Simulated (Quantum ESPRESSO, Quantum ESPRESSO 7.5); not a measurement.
## 1T-BiTeI, 1 layer: a series in biaxial strain

Aim: how the results for 1T-BiTeI, 1 layer change with biaxial strain.

Program: Quantum ESPRESSO 7.5. Level of theory: plane-wave DFT, PBE, GBRV ultrasoft pseudopotentials. Results are calculated unless marked as measured.

## 1. The structure

The cell holds 3 atoms: 1 I, 1 Bi and 1 Te. Cell: a = 4.377 Å, b = 4.377 Å, c = 18.226 Å, α = 90.0°, β = 90.0°, γ = 120.0°. It derives from BiTeI. Vacuum lies along c.

Set-up: Cell and atoms are first relaxed; each strained cell is then held and the atoms relax in it. A periodic run with 15 Å of vacuum in the starting cell and a dipole correction gives the vacuum levels, and bands follow along a path.

Members -2, -1, 0, 1 and 2 took the same steps and show in the table alone.

This sheet is a model structure: its symmetry is held, and its stability is not tested here.

## 2. Variable-cell relaxation of the reference

What the set-up leaves free in this member is relaxed.

ref.relax.in

```
&control
  prefix = 'ref.relax'
  outdir = './out'
  pseudo_dir = './pseudo'
  nstep = 80
  forc_conv_thr = 0.0004
  calculation = 'vc-relax'
  etot_conv_thr = 1e-06
/
&system
  ibrav = 0
  nat = 3
  ntyp = 3
  ecutwfc = 50
  ecutrho = 250
  occupations = 'smearing'
  smearing = 'fd'
  degauss = 0.004
/
&electrons
  conv_thr = 1e-09
  mixing_beta = 0.4
  electron_maxstep = 120
  mixing_mode = 'plain'
/
&ions
/
&cell
  cell_dofree = '2Dxy'
  press_conv_thr = 0.3
/
ATOMIC_SPECIES
  I   126.9045  i_pbe_v1.uspp.F.UPF
  Bi  208.9804  bi_pbe_v1.uspp.F.UPF
  Te  127.6000  te_pbe_v1.uspp.F.UPF
CELL_PARAMETERS angstrom
  4.37725000000000 0.00000000000000 0.00000000000000
  -2.18862500000000 3.79080969871543 0.00000000000000
  0.00000000000000 0.00000000000000 18.22564813856289
ATOMIC_POSITIONS crystal
  I   0.666666666700 0.333333333300 0.411507999221
  Bi  0.000000000000 0.000000000000 0.503963563035
  Te  0.333333333300 0.666666666700 0.588492000779
K_POINTS automatic
  12 12 1 0 0 0
```

The run is started by

```sh
$ OMP_NUM_THREADS=1 mpirun -n 4 pw.x -nk 4 -in ref.relax.in > ref.relax.out
```

What it wrote:

```text
Program PWSCF v.7.5 starts
[citation notice left out]

     Parallel version (MPI & OpenMP), running on       4 processor cores
     Number of MPI processes:                 4
     Threads/MPI process:                     1

     MPI processes distributed on     1 nodes
[...]
Current dimensions of program PWSCF are:
     Max number of different atomic species (ntypx) = 10
     Max number of k-points (npk) =  40000
     Max angular momentum in pseudopotentials (lmaxx) =  4
     Message from routine setup:
     using ibrav=0 with symmetry is DISCOURAGED, use correct ibrav instead

     K-points division:     npool     =       4
     Subspace diagonalization in iterative solution of the eigenvalue problem:
     a serial algorithm will be used

     G-vector sticks info
     --------------------
     sticks:   dense  smooth     PW     G-vecs:    dense   smooth      PW
     Sum        1165     955    265               136169    97613   14903

     Using Slab Decomposition

     bravais-lattice index     =            0
     lattice parameter (alat)  =       8.2718  a.u.
     unit-cell volume          =    2040.8586 (a.u.)^3
     number of atoms/cell      =            3
     number of atomic types    =            3
     number of electrons       =        28.00
     number of Kohn-Sham states=           18
     kinetic-energy cutoff     =      50.0000  Ry
     charge density cutoff     =     250.0000  Ry
     scf convergence threshold =      1.0E-09
     mixing beta               =       0.4000
     number of iterations used =            8  plain     mixing
     energy convergence thresh.=      1.0E-06
     force convergence thresh. =      4.0E-04
     press convergence thresh. =      3.0E-01
     Exchange-correlation= SLA  PW   PBE  PBE
                           (   1   4   3   4   0   0   0)
     nstep                     =           80

     celldm(1)=   8.271804  celldm(2)=   0.000000  celldm(3)=   0.000000
     celldm(4)=   0.000000  celldm(5)=   0.000000  celldm(6)=   0.000000

     crystal axes: (cart. coord. in units of alat)
               a(1) = (   1.000000   0.000000   0.000000 )
               a(2) = (  -0.500000   0.866025   0.000000 )
               a(3) = (   0.000000   0.000000   4.163721 )

     reciprocal axes: (cart. coord. in units 2 pi/alat)
               b(1) = (  1.000000  0.577350 -0.000000 )
               b(2) = (  0.000000  1.154701  0.000000 )
               b(3) = (  0.000000 -0.000000  0.240170 )

     PseudoPot. # 1 for I  read from file:
     ./pseudo/i_pbe_v1.uspp.F.UPF
     Pseudo is Ultrasoft + core correction, Zval =  7.0
     Generated by new atomic code, or converted to UPF format
     Using radial grid of  893 points,  6 beta functions with:
                l(1) =   0
                l(2) =   0
                l(3) =   1
                l(4) =   1
                l(5) =   2
                l(6) =   2
     Q(r) pseudized with  8 coefficients,  rinner =    1.500   1.500   1.500
                                                       1.500   1.500

     PseudoPot. # 2 for Bi read from file:
     ./pseudo/bi_pbe_v1.uspp.F.UPF
     Pseudo is Ultrasoft + core correction, Zval = 15.0
     Generated by new atomic code, or converted to UPF format
     Using radial grid of  899 points,  6 beta functions with:
                l(1) =   0
                l(2) =   0
                l(3) =   1
                l(4) =   1
                l(5) =   2
                l(6) =   2
     Q(r) pseudized with  6 coefficients,  rinner =    1.000   1.000   1.000
                                                       1.000   1.000

     PseudoPot. # 3 for Te read from file:
     ./pseudo/te_pbe_v1.uspp.F.UPF
     Pseudo is Ultrasoft + core correction, Zval =  6.0
     Generated by new atomic code, or converted to UPF format
     Using radial grid of  891 points,  5 beta functions with:
                l(1) =   0
                l(2) =   0
                l(3) =   1
                l(4) =   1
                l(5) =   2
     Q(r) pseudized with  6 coefficients,  rinner =    1.800   1.800   1.800
                                                       1.800   1.800

     atomic species   valence    mass     pseudopotential
     I                 7.00   126.90450     I ( 1.00)
     Bi               15.00   208.98040     Bi( 1.00)
     Te                6.00   127.60000     Te( 1.00)

      6 Sym. Ops. (no inversion) found

   Cartesian axes

     site n.     atom                  positions (alat units)
         1        I      tau(   1) = (   0.5000000   0.2886751   1.7134045  )
         2        Bi     tau(   2) = (   0.0000000   0.0000000   2.0983637  )
         3        Te     tau(   3) = (  -0.0000000   0.5773503   2.4503166  )

     number of k points=    19  Fermi-Dirac smearing, width (Ry)=  0.0040
                       cart. coord. in units 2pi/alat
        k(    1) = (   0.0000000   0.0000000   0.0000000), wk =   0.0138889
        k(    2) = (   0.0000000   0.0962250   0.0000000), wk =   0.0833333
        k(    3) = (   0.0000000   0.1924501   0.0000000), wk =   0.0833333
        k(    4) = (   0.0000000   0.2886751   0.0000000), wk =   0.0833333
        k(    5) = (   0.0000000   0.3849002   0.0000000), wk =   0.0833333
        k(    6) = (   0.0000000   0.4811252   0.0000000), wk =   0.0833333
        k(    7) = (   0.0000000  -0.5773503   0.0000000), wk =   0.0416667
        k(    8) = (   0.0833333   0.1443376   0.0000000), wk =   0.0833333
        k(    9) = (   0.0833333   0.2405626   0.0000000), wk =   0.1666667
        k(   10) = (   0.0833333   0.3367877   0.0000000), wk =   0.1666667
[...]
k(   19) = (   0.3333333   0.5773503   0.0000000), wk =   0.0277778

     Dense  grid:   136169 G-vectors     FFT dimensions: (  45,  45, 180)

     Smooth grid:    97613 G-vectors     FFT dimensions: (  40,  40, 160)

     Estimated max dynamical RAM per process >     231.66 MB

     Estimated total dynamical RAM >     826.91 MB

     Check: negative core charge=   -0.000001

     Initial potential from superposition of free atoms

     starting charge      26.9996, renormalised to      28.0000

     negative rho (up, down):  4.337E-02 0.000E+00
     Starting wfcs are   17 randomized atomic wfcs +    1 random wfcs

     total cpu time spent up to now is        2.3 secs

     per-process dynamical memory:   112.2 Mb

     Self-consistent Calculation

     iteration #  1     ecut=    50.00 Ry     beta= 0.40
     Davidson diagonalization with overlap
     ethr =  1.00E-02,  avg # of iterations =  5.9

[...]
per-process dynamical memory:   121.1 Mb

     Self-consistent Calculation

     iteration #  1     ecut=    50.00 Ry     beta= 0.40
     Davidson diagonalization with overlap
     ethr =  1.00E-06,  avg # of iterations =  8.6

     negative rho (up, down):  4.469E-02 0.000E+00

     total cpu time spent up to now is       70.6 secs

     total energy              =    -277.48941666 Ry
     estimated scf accuracy    <       0.00010474 Ry

[...]
iteration #  8     ecut=    50.00 Ry     beta= 0.40
[...]
negative rho (up, down):  4.461E-02 0.000E+00

[...]
End of self-consistent calculation

[...]
the Fermi energy is    -1.0170 ev

!    total energy              =    -277.48943937 Ry
     estimated scf accuracy    <          2.1E-10 Ry
     smearing contrib. (-TS)   =      -0.00000008 Ry
     internal energy E=F+TS    =    -277.48943929 Ry

     The total energy is F=E-TS. E is the sum of the following terms:
     one-electron contribution =    -594.52286239 Ry
     hartree contribution      =     303.45424523 Ry
     xc contribution           =    -127.52166804 Ry
     ewald contribution        =     141.10084591 Ry

     convergence has been achieved in   8 iterations

     negative rho (up, down):  4.461E-02 0.000E+00

     Forces acting on atoms (cartesian axes, Ry/au):

     atom    1 type  1   force =    -0.00000000   -0.00000000   -0.04817302
     atom    2 type  2   force =     0.00000000    0.00000000    0.01226773
     atom    3 type  3   force =     0.00000000    0.00000000    0.03590529

     Total force =     0.061322     Total SCF correction =     0.000045

     Computing stress (Cartesian axis) and pressure

     negative rho (up, down):  4.461E-02 0.000E+00
          total   stress  (Ry/bohr**3)                   (kbar)     P=       15.72
   0.00009518  -0.00000000   0.00000000           14.00       -0.00        0.00
  -0.00000000   0.00009518   0.00000000           -0.00       14.00        0.00
  -0.00000000  -0.00000000   0.00013015           -0.00       -0.00       19.15

     Energy error            =      9.5E-03 Ry
     Gradient error          =      4.8E-02 Ry/Bohr
     Cell gradient error     =      1.4E+01 kbar

     number of scf cycles    =   3
     number of bfgs steps    =   2

     enthalpy           old  =    -277.4798978048 Ry
     enthalpy           new  =    -277.4894393706 Ry

     CASE: enthalpy          _new < enthalpy          _old

     new trust radius        =       0.1255841001 bohr
     new conv_thr            =       0.0000000010 Ry

     new unit-cell volume =   2103.01015 a.u.^3 (   311.63395 Ang^3 )
     density =      2.46968 g/cm^3

CELL_PARAMETERS (angstrom)
   4.443401703  -0.000000000   0.000000000
  -2.221700851   3.848098754   0.000000000
   0.000000000   0.000000000  18.225648139

ATOMIC_POSITIONS (crystal)
I                0.6666666667        0.3333333333        0.4032209459
Bi              -0.0000000000       -0.0000000000        0.5061188449
Te               0.3333333333        0.6666666667        0.5946237723

[...]
NEW-OLD atomic charge density approx. for the potential
     New effective cutoffs (rho, wfc):  249.41   49.94

     Check: negative core charge=   -0.000001

     negative rho (up, down):  4.450E-02 0.000E+00

     total cpu time spent up to now is       94.5 secs

     per-process dynamical memory:   121.1 Mb

[...]
!    total energy              =    -277.49915915 Ry
[...]
Total force =     0.037425     Total SCF correction =     0.000054
[...]
number of bfgs steps    =   3
[...]
new trust radius        =       0.1826649287 bohr
[...]
!    total energy              =    -277.50501445 Ry
[...]
Total force =     0.007864     Total SCF correction =     0.000042
[...]
number of bfgs steps    =   4
[...]
new trust radius        =       0.0351415211 bohr
[...]
!    total energy              =    -277.50520484 Ry
[...]
Total force =     0.003080     Total SCF correction =     0.000022
[...]
number of bfgs steps    =   5
[...]
new trust radius        =       0.0115289448 bohr
[...]
!    total energy              =    -277.50524811 Ry
[...]
Total force =     0.001759     Total SCF correction =     0.000003
[...]
number of bfgs steps    =   6
[...]
new trust radius        =       0.0126818393 bohr
[...]
!    total energy              =    -277.50531315 Ry
[...]
Total force =     0.000721     Total SCF correction =     0.000008
[...]
number of bfgs steps    =   7
[...]
new trust radius        =       0.0190227589 bohr
[...]
!    total energy              =    -277.50542961 Ry
[...]
Total force =     0.001637     Total SCF correction =     0.000007
[...]
number of bfgs steps    =   8
[...]
new trust radius        =       0.0285341384 bohr
[...]
!    total energy              =    -277.50557947 Ry
[...]
Total force =     0.003467     Total SCF correction =     0.000012
[...]
number of bfgs steps    =   9
[...]
new trust radius        =       0.0428012076 bohr
[...]
Self-consistent Calculation

     iteration #  1     ecut=    50.00 Ry     beta= 0.40
     Davidson diagonalization with overlap
     ethr =  1.00E-06,  avg # of iterations =  5.0

     Threshold (ethr) on eigenvalues was too large:
     Diagonalizing with lowered threshold

     Davidson diagonalization with overlap
     ethr =  3.25E-08,  avg # of iterations =  5.0

     negative rho (up, down):  3.971E-02 0.000E+00

     total cpu time spent up to now is      312.4 secs

     total energy              =    -277.50572209 Ry
     estimated scf accuracy    <       0.00000921 Ry

[...]
iteration #  8     ecut=    50.00 Ry     beta= 0.40
[...]
negative rho (up, down):  3.971E-02 0.000E+00

[...]
End of self-consistent calculation

          k = 0.0000 0.0000 0.0000 ( 12197 PWs)   bands (ev):

   -24.3076 -24.3076 -24.3069 -24.3014 -24.3014 -14.2155 -12.9075  -9.8274
    -3.3944  -2.8251  -2.8251  -2.2340  -2.2340  -2.2284  -0.3263   0.4246
     0.4246   3.2041

          k = 0.0000 0.0949 0.0000 ( 12192 PWs)   bands (ev):

   -24.3080 -24.3068 -24.3063 -24.3018 -24.3014 -14.1690 -12.8820  -9.8791
    -3.5553  -3.0744  -2.9538  -2.5279  -2.2265  -1.9489  -0.0685   0.4579
     0.5319   3.3102

          k = 0.0000 0.1897 0.0000 ( 12184 PWs)   bands (ev):

   -24.3091 -24.3050 -24.3048 -24.3028 -24.3015 -14.0344 -12.8088 -10.0372
    -4.0545  -3.3734  -3.2329  -2.8027  -2.2524  -1.8560   0.1271   0.7870
     0.9131   3.5426

          k = 0.0000 0.2846 0.0000 ( 12196 PWs)   bands (ev):

   -24.3110 -24.3049 -24.3032 -24.3022 -24.3006 -13.8281 -12.6976 -10.3002
    -4.5871  -3.7386  -3.5303  -2.8202  -2.3238  -2.1038   0.3128   1.0562
     1.3698   3.6220

          k = 0.0000 0.3794 0.0000 ( 12176 PWs)   bands (ev):

   -24.3130 -24.3059 -24.3032 -24.3003 -24.2980 -13.5868 -12.5620 -10.6374
    -5.0108  -3.9948  -3.7760  -2.8023  -2.4221  -2.4069   0.4488   1.2465
     1.5285   3.4594

          k = 0.0000 0.4743 0.0000 ( 12190 PWs)   bands (ev):

   -24.3146 -24.3066 -24.3034 -24.2988 -24.2959 -13.3793 -12.4236 -10.9625
    -5.2819  -4.1054  -3.9346  -2.9290  -2.5301  -2.4696   0.4771   1.3430
     1.5480   3.2856

[...]
1.
[key lines of the parts left out:]
total energy              =    -277.50572362 Ry
the Fermi energy is    -1.0759 ev
convergence has been achieved in  10 iterations
```

Run time: 8.5 min. Hardware: 4 MPI ranks of Arm Neoverse V1, shared host; peak memory 0.94 GiB.

Step by step:

| step | energy less that of the first step (eV) | largest force (eV/Å) | volume (Å³) |
| --- | --- | --- | --- |
| 1 | 0.0000 | 1.9569 | 302.42 |
| 2 | -0.1509 | 1.5984 | 305.00 |
| 3 | -0.2808 | 1.2386 | 307.73 |
| 4 | -0.4130 | 0.7547 | 311.63 |
| 5 | -0.4927 | 0.1623 | 316.98 |
| 6 | -0.4953 | 0.0645 | 317.68 |
| 7 | -0.4958 | 0.0367 | 317.60 |
| 8 | -0.4967 | 0.0147 | 317.18 |
| 9 | -0.4983 | 0.0338 | 316.08 |
| 10 | -0.5004 | 0.0695 | 314.13 |
| 11 | -0.5023 | 0.0992 | 311.22 |
| 12 | -0.5033 | 0.0910 | 308.97 |
| 13 | -0.5037 | 0.0559 | 308.25 |
| 14 | -0.5038 | 0.0183 | 308.22 |
| 15 | -0.5039 | 0.0083 | 308.37 |
| 16 | -0.5039 | 0.0016 | 308.44 |
| 17 | -0.5039 | 0.0017 | 308.44 |

```csv
cell as run,before,after,change
a (Å),4.377,4.421,+1.0 %
b (Å),4.377,4.421,+1.0 %
```

The atoms that moved most (Å, along periodic axes as changes of fractional coordinates times the final cell, across vacuum about the mean position):

| atom | dx | dy | dz | length |
| --- | --- | --- | --- | --- |
| I1 | 0.000 | 0.000 | -0.311 | 0.311 |
| Te3 | 0.000 | 0.000 | 0.239 | 0.239 |
| Bi2 | 0.000 | 0.000 | 0.073 | 0.073 |

The relaxed structure:

```xyz
3
Lattice="4.4206 0.0000 0.0000 -2.2103 3.8283 0.0000 0.0000 0.0000 18.2256" Properties=species:S:1:pos:R:3
I     2.2103    1.2761    7.1886
Bi    0.0000    0.0000    9.2579
Te    0.0000    2.5522   10.9643
```

 The last row is no step: it is a fresh SCF in the final cell with a new plane-wave basis, -0 meV from the row before.

Read from the output:

```
free energy  : -3775.6593 eV
Fermi energy : -0.9298 eV
```

[end of part 1 of 7]

[Logs are printed without paths, hosts, clocks, repeated set-up lines and the standing remarks that a program may print on its own settings, such as how far it seeks lower states.]

[Hosts, paths, dates, database ids (printed as entryN), source tags and the programs' standing remarks are cut or masked in the printed files.]

[Maps of the electrostatic potential energy from the unnamed code leave out the sawtooth potential of an applied field or a dipole correction, so their vacuum need not be flat; planar profiles and work functions include it.]
